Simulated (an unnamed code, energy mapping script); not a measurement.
**TiBr2 in the CdI2 structure: exchange couplings from total energies**

How strongly do the moments of TiBr2 in the CdI2 structure couple under PBEsol+U (3.9 eV)? The plan is to run several orders and fit a Heisenberg model.

Program: the unnamed code. Level of theory: PBEsol with U = 3.9 eV on Ti d, ortho-atomic projectors; plane waves, U on orthogonalised atomic orbitals unless named otherwise, collinear spin, no spin–orbit coupling. Results are calculated unless marked as measured.

Most raw output is cut from this account.

## 1. The structure

The structure is trigonal, space group P-3m1 (No. 164). The conventional cell has a = 3.965 Å, b = 3.965 Å, c = 6.146 Å, α = 90.00°, β = 90.00°, γ = 120.00°. Ti has 6 Br at 2.74 Å nearest. Br has 3 Ti at 2.74 Å nearest. CdI2 prototype, lattice guessed from radii. Farther neighbours and most contacts between anions are not listed.

This cell was built for the study (CdI2 prototype, lattice guessed from radii), not taken from an experiment; the compound need not form in this structure.

The cell was relaxed beforehand in the unnamed code under PBE with U = 3.45 eV on Ti d, ortho-atomic projectors, D3(BJ) dispersion, from parallel moments.

A Hubbard U penalises fractional filling of the shell. It raises the cost of virtual hops to the neighbours, so couplings that rest on such hops usually weaken.

## 2. A first run with parallel moments

One run in the crystal's own cell, under PBEsol with U = 3.3 eV on Ti d, ortho-atomic projectors, shows which elements keep a moment. Transition or f elements with 0.3 μB or more enter the spin model; moments induced on other atoms do not.

The input, input.yaml:

```yaml
crystal:
  lattice:
    - [3.965114995, 0.0, 0.0]
    - [-1.982557497, 3.433890314, 0.0]
    - [0.0, 0.0, 6.146194392]
  atoms:
    - { symbol: Ti, position: [0.0, 0.0, 0.0], spin: 1.0 }
    - { symbol: Br, position: [0.333333333, 0.666666667, 0.246257075] }
    - { symbol: Br, position: [0.666666667, 0.333333333, 0.753742925] }
magnetization:
  spin_polarized: true
kpoints:
  mp_grid: { grid: [8, 8, 4] }
hamiltonian:
  xc: pbesol
  hubbard:
    sites: [{ species: Ti, l: d, u_eff: 3.3 }]
    projectors: ortho-atomic
scf:
  occupations: { method: fermi_dirac, width: 0.05 }
output:
  eigenvalues: true
```

The run is started by

```bash
$ dft run input.yaml --threads 4 --pin off --max-ram 8192MiB --backend cpu --events-out ev --progress --plain --runs-dir out
```

It took 9.2 s on 4 threads of Arm Neoverse V2, shared host; peak memory 0.79 GiB; 35 s of CPU time.

Spin moment in the sphere by atom:

```csv
atom,spin moment in the sphere (μB)
Ti1,1.65
Br2,-0.02
Br3,-0.02
```

The run ends ferromagnetic; Ti carries the moments.

## 3. Seed run in the crystal's own cell

A corrected shell can settle in several orbital fillings. One parallel run, with an occupation width a fifth wider than the orders use, therefore is to supply the occupation matrices. All orders start from them.

input.yaml, as its differences from that of step 2:

```diff
@@ -16,6 +16,6 @@
   hubbard:
-    sites: [{ species: Ti, l: d, u_eff: 3.3 }]
+    sites: [{ species: Ti, l: d, u_eff: 3.9 }]
     projectors: ortho-atomic
 scf:
-  occupations: { method: fermi_dirac, width: 0.05 }
+  occupations: { method: fermi_dirac, width: 0.048 }
 output:
```

The job ended after 9.3 s (4 threads; peak memory 0.76 GiB).

This step gave:

```
final state                       : ferromagnetic
electrons in the corrected shells : 2.614 e
largest moment                    : 1.657 μB
```

## 4. Run 1 (parallel; cell A, 6 atoms)

Each cell gets its own parallel run on the same mesh, so that most of the mesh error cancels in the differences.

The input, input.yaml:

```yaml
crystal:
  lattice:
    - [-3.965114995, 0.0, 0.0]
    - [0.0, 0.0, -6.146194392]
    - [-1.0e-09, -6.867780628, 0.0]
  atoms:
    - { symbol: Ti, position: [0.5, 0.0, 0.5], spin: 1.0 }
    - { symbol: Ti, position: [0.0, 0.0, 0.0], spin: 1.0 }
    - { symbol: Br, position: [0.500000001, 0.753742925, 0.166666666] }
    - { symbol: Br, position: [0.0, 0.753742925, 0.666666666] }
    - { symbol: Br, position: [0.0, 0.246257075, 0.333333334] }
    - { symbol: Br, position: [0.499999999, 0.246257075, 0.833333334] }
magnetization:
  spin_polarized: true
kpoints:
  mp_grid: { grid: [7, 4, 4] }
hamiltonian:
  xc: pbesol
  hubbard:
    sites:
      - { species: Ti, l: d, u_eff: 3.9 }
      - { site: 0, l: d, u_eff: 3.9, starting_ns: [{ spin: up, occupation_matrix: ti1_major }, { spin: down, occupation_matrix: ti1_minor }] }
      - { site: 1, l: d, u_eff: 3.9, starting_ns: [{ spin: up, occupation_matrix: ti1_major }, { spin: down, occupation_matrix: ti1_minor }] }
    projectors: ortho-atomic
    occupation_matrices:
      ti1_major:
        matrix:
          - [0.04, 0.0, 0.0, 0.0, 0.0]
          - [0.0, 0.559, 0.0, 0.0, -0.423]
          - [0.0, 0.0, 0.559, -0.423, 0.0]
          - [0.0, 0.0, -0.423, 0.571, 0.0]
          - [0.0, -0.423, 0.0, 0.0, 0.571]
      ti1_minor:
        matrix:
          - [0.029, 0.0, 0.0, 0.0, 0.0]
          - [0.0, 0.082, 0.0, 0.0, 0.044]
          - [0.0, 0.0, 0.082, 0.044, 0.0]
          - [0.0, 0.0, 0.044, 0.06, 0.0]
          - [0.0, 0.044, 0.0, 0.0, 0.06]
scf:
  occupations: { method: fermi_dirac, width: 0.04 }
output:
  eigenvalues: true
  write_density: true
  write_potential: true
  elf: true
  volumetric_format: npy
```

The job ended after 12 s (4 threads; peak memory 0.74 GiB).

Spin moment in the sphere by atom:

```csv
atom,spin moment in the sphere (μB)
Ti1,1.66
Ti2,1.66
Br3,-0.02
Br4,-0.02
Br5,-0.02
Br6,-0.02
```

The run ends ferromagnetic.

Spin density in the bc plane at fractional x = 0.000, with atoms of Ti and Br within 0.2 Å of it.

Values in e/Å³, 10 rows by 16 columns, each cell a mean:
```
0.9 0.6 0.1 0.0 0.0 0.0 0.0 0.0 0.0 0.0 0.0 0.0 0.0 0.0 0.1 0.4
0.1 0.1 0.1 0.0 0.0 0.0 0.0 0.0 0.0 0.0 0.0 0.0 0.0 0.0 0.0 0.0
0.0 0.0 0.0 0.0 0.0 0.0 0.0 0.0 0.0 0.0 0.0 0.0 0.0 0.0 0.0 0.0
0.0 0.0 0.0 0.0 0.0 0.0 0.0 0.0 0.0 0.0 0.0 0.0 0.0 0.0 0.0 0.0
0.0 0.0 0.0 0.0 0.0 0.0 0.0 0.0 0.0 0.0 0.0 0.0 0.0 0.0 0.0 0.0
0.0 0.0 0.0 0.0 0.0 0.0 0.0 0.0 0.0 0.0 0.0 0.0 0.0 0.0 0.0 0.0
0.0 0.0 0.0 0.0 0.0 0.0 0.0 0.0 0.0 0.0 0.0 0.0 0.0 0.0 0.0 0.0
0.0 0.0 0.0 0.0 0.0 0.0 0.0 0.0 0.0 0.0 0.0 0.0 0.0 0.0 0.0 0.0
0.1 0.0 0.0 0.0 0.0 0.0 0.0 0.0 0.0 0.0 0.0 0.0 0.0 0.0 0.2 0.3
1.0 0.3 0.0 0.0 0.0 0.0 0.0 0.0 0.0 0.0 0.0 0.0 0.0 0.0 0.2 1.0
```
Columns run along b (6.1 Å), rows up along c (6.9 Å). Atoms in or near the plane, at fractional coordinates: Ti at (0.00, 0.00), Br at (0.75, 0.67), Br at (0.25, 0.33).

ELF in the bc plane at fractional x = 0.000, with atoms of Ti and Br within 0.2 Å of it. It is the smooth field of the valence electrons, not physical close to the nuclei.

Values, 10 rows by 16 columns, each cell a mean:
```
0.49 0.71 0.28 0.05 0.04 0.03 0.01 0.01 0.01 0.04 0.11 0.17 0.14 0.07 0.30 0.42
0.21 0.32 0.19 0.09 0.05 0.03 0.01 0.01 0.11 0.44 0.67 0.77 0.77 0.65 0.37 0.14
0.22 0.07 0.05 0.03 0.02 0.01 0.01 0.07 0.46 0.81 0.86 0.57 0.42 0.67 0.83 0.62
0.26 0.06 0.03 0.03 0.03 0.02 0.01 0.09 0.54 0.85 0.82 0.29 0.10 0.44 0.83 0.68
0.12 0.18 0.37 0.49 0.53 0.46 0.27 0.07 0.15 0.54 0.78 0.82 0.80 0.79 0.66 0.35
0.28 0.65 0.80 0.72 0.69 0.83 0.80 0.50 0.11 0.06 0.20 0.31 0.33 0.26 0.15 0.10
0.50 0.79 0.69 0.11 0.04 0.53 0.89 0.77 0.31 0.03 0.01 0.01 0.02 0.02 0.04 0.12
0.30 0.68 0.84 0.72 0.67 0.83 0.84 0.60 0.16 0.02 0.01 0.02 0.04 0.06 0.09 0.11
0.24 0.15 0.30 0.54 0.64 0.58 0.41 0.15 0.02 0.01 0.02 0.04 0.07 0.14 0.39 0.48
0.27 0.50 0.18 0.04 0.06 0.06 0.03 0.01 0.00 0.01 0.02 0.03 0.03 0.07 0.53 0.51
```
Columns run along b (6.1 Å), rows up along c (6.9 Å). Atoms in or near the plane, at fractional coordinates: Ti at (0.00, 0.00), Br at (0.75, 0.67), Br at (0.25, 0.33).

## 5. Compensated +− start in cell A (6 atoms)

This order reverses 4 of the 6 neighbours at 3.96 Å, 0 of the 2 neighbours at 6.15 Å and 4 of the 6 neighbours at 6.87 Å, counted for an average magnetic atom.

input.yaml, as its differences from that of step 4:

```diff
@@ -7,3 +7,3 @@
     - { symbol: Ti, position: [0.5, 0.0, 0.5], spin: 1.0 }
-    - { symbol: Ti, position: [0.0, 0.0, 0.0], spin: 1.0 }
+    - { symbol: Ti, position: [0.0, 0.0, 0.0], spin: -1.0 }
     - { symbol: Br, position: [0.500000001, 0.753742925, 0.166666666] }
@@ -22,3 +22,3 @@
       - { site: 0, l: d, u_eff: 3.9, starting_ns: [{ spin: up, occupation_matrix: ti1_major }, { spin: down, occupation_matrix: ti1_minor }] }
-      - { site: 1, l: d, u_eff: 3.9, starting_ns: [{ spin: up, occupation_matrix: ti1_major }, { spin: down, occupation_matrix: ti1_minor }] }
+      - { site: 1, l: d, u_eff: 3.9, starting_ns: [{ spin: up, occupation_matrix: ti1_minor }, { spin: down, occupation_matrix: ti1_major }] }
     projectors: ortho-atomic
```

The job ended after 14 s (4 threads; peak memory 0.74 GiB).

Spin moment in the sphere by atom:

```csv
atom,spin moment in the sphere (μB)
Ti1,1.64
Ti2,-1.64
Br3,0.01
Br4,-0.01
Br5,-0.01
Br6,0.01
```

The run ends antiferromagnetic, 10.38 meV a magnetic atom below the parallel order of its cell.

Spin density in the bc plane at fractional x = 0.000, with atoms of Ti and Br within 0.2 Å of it.

Values in e/Å³, 10 rows by 16 columns, each cell a mean:
```
-0.9 -0.5 -0.1  0.0  0.0  0.0  0.0  0.0  0.0  0.0  0.0  0.0  0.0  0.0 -0.1 -0.4
-0.1 -0.1 -0.1  0.0  0.0  0.0  0.0  0.0  0.0  0.0  0.0  0.0  0.0  0.0  0.0  0.0
 0.0  0.0  0.0  0.0  0.0  0.0  0.0  0.0  0.0  0.0  0.0  0.0  0.0  0.0  0.0  0.0
 0.0  0.0  0.0  0.0  0.0  0.0  0.0  0.0  0.0  0.0  0.0  0.0  0.0  0.0  0.0  0.0
 0.0  0.0  0.0  0.0  0.0  0.0  0.0  0.0  0.0  0.0  0.0  0.0  0.0  0.0  0.0  0.0
 0.0  0.0  0.0  0.0  0.0  0.0  0.0  0.0  0.0  0.0  0.0  0.0  0.0  0.0  0.0  0.0
 0.0  0.0  0.0  0.0  0.0  0.0  0.0  0.0  0.0  0.0  0.0  0.0  0.0  0.0  0.0  0.0
 0.0  0.0  0.0  0.0  0.0  0.0  0.0  0.0  0.0  0.0  0.0  0.0  0.0  0.0  0.0  0.0
-0.1  0.0  0.0  0.0  0.0  0.0  0.0  0.0  0.0  0.0  0.0  0.0  0.0  0.0 -0.1 -0.3
-1.0 -0.3  0.0  0.0  0.0  0.0  0.0  0.0  0.0  0.0  0.0  0.0  0.0  0.0 -0.2 -1.0
```
Columns run along b (6.1 Å), rows up along c (6.9 Å). Atoms in or near the plane, at fractional coordinates: Ti at (0.00, 0.00), Br at (0.75, 0.67), Br at (0.25, 0.33).

ELF in the bc plane at fractional x = 0.000, with atoms of Ti and Br within 0.2 Å of it. It is the smooth field of the valence electrons, not physical close to the nuclei.

Values, 10 rows by 16 columns, each cell a mean:
```
0.50 0.70 0.25 0.04 0.04 0.03 0.01 0.01 0.01 0.04 0.11 0.16 0.14 0.08 0.30 0.42
0.23 0.33 0.18 0.09 0.05 0.03 0.01 0.01 0.11 0.43 0.67 0.76 0.77 0.65 0.37 0.14
0.22 0.08 0.05 0.03 0.02 0.01 0.01 0.07 0.46 0.81 0.86 0.57 0.42 0.67 0.83 0.61
0.26 0.06 0.03 0.03 0.03 0.02 0.01 0.09 0.54 0.85 0.83 0.29 0.10 0.44 0.83 0.68
0.12 0.18 0.37 0.49 0.53 0.46 0.26 0.07 0.15 0.54 0.78 0.82 0.80 0.79 0.66 0.36
0.29 0.65 0.81 0.72 0.68 0.83 0.80 0.50 0.11 0.06 0.20 0.31 0.32 0.26 0.15 0.10
0.50 0.79 0.69 0.11 0.04 0.53 0.89 0.77 0.31 0.03 0.01 0.01 0.02 0.02 0.04 0.12
0.29 0.67 0.84 0.72 0.67 0.83 0.84 0.60 0.16 0.02 0.01 0.02 0.04 0.06 0.09 0.12
0.25 0.15 0.30 0.54 0.63 0.58 0.41 0.15 0.02 0.01 0.02 0.04 0.07 0.12 0.37 0.50
0.27 0.50 0.19 0.04 0.07 0.06 0.03 0.01 0.00 0.01 0.02 0.03 0.02 0.06 0.50 0.51
```
Columns run along b (6.1 Å), rows up along c (6.9 Å). Atoms in or near the plane, at fractional coordinates: Ti at (0.00, 0.00), Br at (0.75, 0.67), Br at (0.25, 0.33).

## 6. Order 3: parallel, cell B of 6 atoms

A new cell needs its own zero of energy.

This run holds the same structure in another cell (b 6.146 → 3.965 Å, c 6.868 → 12.292 Å, γ 90.0 → 120.0°).

The input, input.yaml:

```yaml
crystal:
  lattice:
    - [3.965114995, 0.0, 0.0]
    - [-1.982557497, 3.433890314, 0.0]
    - [0.0, 0.0, 12.292388784]
  atoms:
    - { symbol: Ti, position: [0.0, 0.0, 0.0], spin: 1.0 }
    - { symbol: Ti, position: [0.0, 0.0, 0.5], spin: 1.0 }
    - { symbol: Br, position: [0.333333333, 0.666666667, 0.123128538] }
    - { symbol: Br, position: [0.333333333, 0.666666667, 0.623128538] }
    - { symbol: Br, position: [0.666666667, 0.333333333, 0.376871462] }
    - { symbol: Br, position: [0.666666667, 0.333333333, 0.876871462] }
magnetization:
  spin_polarized: true
kpoints:
  mp_grid: { grid: [8, 8, 2] }
hamiltonian:
  xc: pbesol
  hubbard:
    sites:
      - { species: Ti, l: d, u_eff: 3.9 }
      - { site: 0, l: d, u_eff: 3.9, starting_ns: [{ spin: up, occupation_matrix: ti1_major }, { spin: down, occupation_matrix: ti1_minor }] }
      - { site: 1, l: d, u_eff: 3.9, starting_ns: [{ spin: up, occupation_matrix: ti1_major }, { spin: down, occupation_matrix: ti1_minor }] }
    projectors: ortho-atomic
    occupation_matrices:
      ti1_major:
        matrix:
          - [0.04, 0.0, 0.0, 0.0, 0.0]
          - [0.0, 0.559, 0.0, 0.0, -0.423]
          - [0.0, 0.0, 0.559, -0.423, 0.0]
          - [0.0, 0.0, -0.423, 0.571, 0.0]
          - [0.0, -0.423, 0.0, 0.0, 0.571]
      ti1_minor:
        matrix:
          - [0.029, 0.0, 0.0, 0.0, 0.0]
          - [0.0, 0.082, 0.0, 0.0, 0.044]
          - [0.0, 0.0, 0.082, 0.044, 0.0]
          - [0.0, 0.0, 0.044, 0.06, 0.0]
          - [0.0, 0.044, 0.0, 0.0, 0.06]
scf:
  occupations: { method: fermi_dirac, width: 0.04 }
output:
  eigenvalues: true
```

It took 4.9 s on 4 threads; peak memory 0.61 GiB; 18 s of CPU time.

The run ends ferromagnetic. For each magnetic atom its energy differs from the parallel run of the first cell by -0.01 meV, an error that one common reference would have brought in.

## 7. Compensated +− start in cell B (6 atoms)

This order reverses 0 of the 6 neighbours at 3.96 Å, 2 of the 2 neighbours at 6.15 Å and 0 of the 6 neighbours at 6.87 Å, counted for an average magnetic atom.

input.yaml, as its differences from that of step 6:

```diff
@@ -7,3 +7,3 @@
     - { symbol: Ti, position: [0.0, 0.0, 0.0], spin: 1.0 }
-    - { symbol: Ti, position: [0.0, 0.0, 0.5], spin: 1.0 }
+    - { symbol: Ti, position: [0.0, 0.0, 0.5], spin: -1.0 }
     - { symbol: Br, position: [0.333333333, 0.666666667, 0.123128538] }
@@ -22,3 +22,3 @@
       - { site: 0, l: d, u_eff: 3.9, starting_ns: [{ spin: up, occupation_matrix: ti1_major }, { spin: down, occupation_matrix: ti1_minor }] }
-      - { site: 1, l: d, u_eff: 3.9, starting_ns: [{ spin: up, occupation_matrix: ti1_major }, { spin: down, occupation_matrix: ti1_minor }] }
+      - { site: 1, l: d, u_eff: 3.9, starting_ns: [{ spin: up, occupation_matrix: ti1_minor }, { spin: down, occupation_matrix: ti1_major }] }
     projectors: ortho-atomic
```

Run time: 3.3 s. Hardware: 4 threads; peak memory 0.62 GiB; 12 s of CPU time.

The run ends antiferromagnetic, 0.02 meV a magnetic atom above the parallel order of its cell.

## 8. Run 5 (parallel; cell C, 9 atoms)

The input, input.yaml:

```yaml
crystal:
  lattice:
    - [-3.965114995, 0.0, 0.0]
    - [0.0, 0.0, -6.146194392]
    - [1.982557496, -10.301670942, 0.0]
  atoms:
    - { symbol: Ti, position: [0.333333333, 0.0, 0.666666667], spin: 1.0 }
    - { symbol: Ti, position: [0.666666667, 0.0, 0.333333333], spin: 1.0 }
    - { symbol: Ti, position: [0.0, 0.0, 0.0], spin: 1.0 }
    - { symbol: Br, position: [0.222222223, 0.753742925, 0.444444444] }
    - { symbol: Br, position: [0.555555556, 0.753742925, 0.111111111] }
    - { symbol: Br, position: [0.888888889, 0.753742925, 0.777777778] }
    - { symbol: Br, position: [0.777777777, 0.246257075, 0.555555556] }
    - { symbol: Br, position: [0.111111111, 0.246257075, 0.222222222] }
    - { symbol: Br, position: [0.444444444, 0.246257075, 0.888888889] }
magnetization:
  spin_polarized: true
kpoints:
  mp_grid: { grid: [7, 4, 7] }
hamiltonian:
  xc: pbesol
  hubbard:
    sites:
      - { species: Ti, l: d, u_eff: 3.9 }
      - { site: 0, l: d, u_eff: 3.9, starting_ns: [{ spin: up, occupation_matrix: ti1_major }, { spin: down, occupation_matrix: ti1_minor }] }
      - { site: 1, l: d, u_eff: 3.9, starting_ns: [{ spin: up, occupation_matrix: ti1_major }, { spin: down, occupation_matrix: ti1_minor }] }
      - { site: 2, l: d, u_eff: 3.9, starting_ns: [{ spin: up, occupation_matrix: ti1_major }, { spin: down, occupation_matrix: ti1_minor }] }
    projectors: ortho-atomic
    occupation_matrices:
      ti1_major:
        matrix:
          - [0.04, 0.0, 0.0, 0.0, 0.0]
          - [0.0, 0.559, 0.0, 0.0, -0.423]
          - [0.0, 0.0, 0.559, -0.423, 0.0]
          - [0.0, 0.0, -0.423, 0.571, 0.0]
          - [0.0, -0.423, 0.0, 0.0, 0.571]
      ti1_minor:
        matrix:
          - [0.029, 0.0, 0.0, 0.0, 0.0]
          - [0.0, 0.082, 0.0, 0.0, 0.044]
          - [0.0, 0.0, 0.082, 0.044, 0.0]
          - [0.0, 0.0, 0.044, 0.06, 0.0]
          - [0.0, 0.044, 0.0, 0.0, 0.06]
scf:
  occupations: { method: fermi_dirac, width: 0.04 }
output:
  eigenvalues: true
```

It took 34 s on 4 threads; peak memory 1.6 GiB; 2.2 min of CPU time.

The run ends ferromagnetic. For each magnetic atom its energy differs from the parallel run of the first cell by -0.01 meV, an error that one common reference would have brought in.

## 9. Run 6 (uncompensated ++−; cell C, 9 atoms)

This order reverses 2.67 of the 6 neighbours at 3.96 Å, 0 of the 2 neighbours at 6.15 Å and 4 of the 6 neighbours at 6.87 Å, counted for an average magnetic atom.

input.yaml, as its differences from that of step 8:

```diff
@@ -8,3 +8,3 @@
     - { symbol: Ti, position: [0.666666667, 0.0, 0.333333333], spin: 1.0 }
-    - { symbol: Ti, position: [0.0, 0.0, 0.0], spin: 1.0 }
+    - { symbol: Ti, position: [0.0, 0.0, 0.0], spin: -1.0 }
     - { symbol: Br, position: [0.222222223, 0.753742925, 0.444444444] }
@@ -26,3 +26,3 @@
       - { site: 1, l: d, u_eff: 3.9, starting_ns: [{ spin: up, occupation_matrix: ti1_major }, { spin: down, occupation_matrix: ti1_minor }] }
-      - { site: 2, l: d, u_eff: 3.9, starting_ns: [{ spin: up, occupation_matrix: ti1_major }, { spin: down, occupation_matrix: ti1_minor }] }
+      - { site: 2, l: d, u_eff: 3.9, starting_ns: [{ spin: up, occupation_matrix: ti1_minor }, { spin: down, occupation_matrix: ti1_major }] }
     projectors: ortho-atomic
```

Run time: 48 s. Hardware: 4 threads; peak memory 1.6 GiB; 3.2 min of CPU time.

The run ends ferrimagnetic, 7.20 meV a magnetic atom below the parallel order of its cell.

## 10. Order 7: parallel, cell D of 6 atoms

The parallel order again, as the reference for this cell.

The input, input.yaml:

```yaml
crystal:
  lattice:
    - [-3.965114995, 0.0, 0.0]
    - [1.0e-09, 6.867780628, 0.0]
    - [1.982557497, -3.433890314, -6.146194392]
  atoms:
    - { symbol: Ti, position: [0.0, 0.0, 0.0], spin: 1.0 }
    - { symbol: Ti, position: [0.5, 0.5, 0.0], spin: 1.0 }
    - { symbol: Br, position: [0.876871463, 0.210204796, 0.753742925] }
    - { symbol: Br, position: [0.376871463, 0.710204796, 0.753742925] }
    - { symbol: Br, position: [0.123128537, 0.789795204, 0.246257075] }
    - { symbol: Br, position: [0.623128537, 0.289795204, 0.246257075] }
magnetization:
  spin_polarized: true
kpoints:
  mp_grid: { grid: [7, 5, 7] }
hamiltonian:
  xc: pbesol
  hubbard:
    sites:
      - { species: Ti, l: d, u_eff: 3.9 }
      - { site: 0, l: d, u_eff: 3.9, starting_ns: [{ spin: up, occupation_matrix: ti1_major }, { spin: down, occupation_matrix: ti1_minor }] }
      - { site: 1, l: d, u_eff: 3.9, starting_ns: [{ spin: up, occupation_matrix: ti1_major }, { spin: down, occupation_matrix: ti1_minor }] }
    projectors: ortho-atomic
    occupation_matrices:
      ti1_major:
        matrix:
          - [0.04, 0.0, 0.0, 0.0, 0.0]
          - [0.0, 0.559, 0.0, 0.0, -0.423]
          - [0.0, 0.0, 0.559, -0.423, 0.0]
          - [0.0, 0.0, -0.423, 0.571, 0.0]
          - [0.0, -0.423, 0.0, 0.0, 0.571]
      ti1_minor:
        matrix:
          - [0.029, 0.0, 0.0, 0.0, 0.0]
          - [0.0, 0.082, 0.0, 0.0, 0.044]
          - [0.0, 0.0, 0.082, 0.044, 0.0]
          - [0.0, 0.0, 0.044, 0.06, 0.0]
          - [0.0, 0.044, 0.0, 0.0, 0.06]
scf:
  occupations: { method: fermi_dirac, width: 0.04 }
output:
  eigenvalues: true
```

Elapsed: 21 s, on 4 threads; peak memory 0.98 GiB; 78 s of CPU time.

The run ends ferromagnetic. For each magnetic atom its energy differs from the parallel run of the first cell by -0.03 meV, an error that one common reference would have brought in.

(Part 1 of 2 ends here.)

[Logs and program files are shortened in this print: banners, set-up blocks, solver, clock and traceback lines can be left out without a mark of their own.]

[Logs are printed without paths, hosts, clocks, repeated set-up lines and the standing remarks that a program may print on its own settings, such as how far it seeks lower states.]

[Hosts, paths, dates, database ids (printed as entryN), source tags and the programs' standing remarks are cut or masked in the printed files.]

[Where a cell is said to come from a database of computed structures, the database is the Materials Project.]
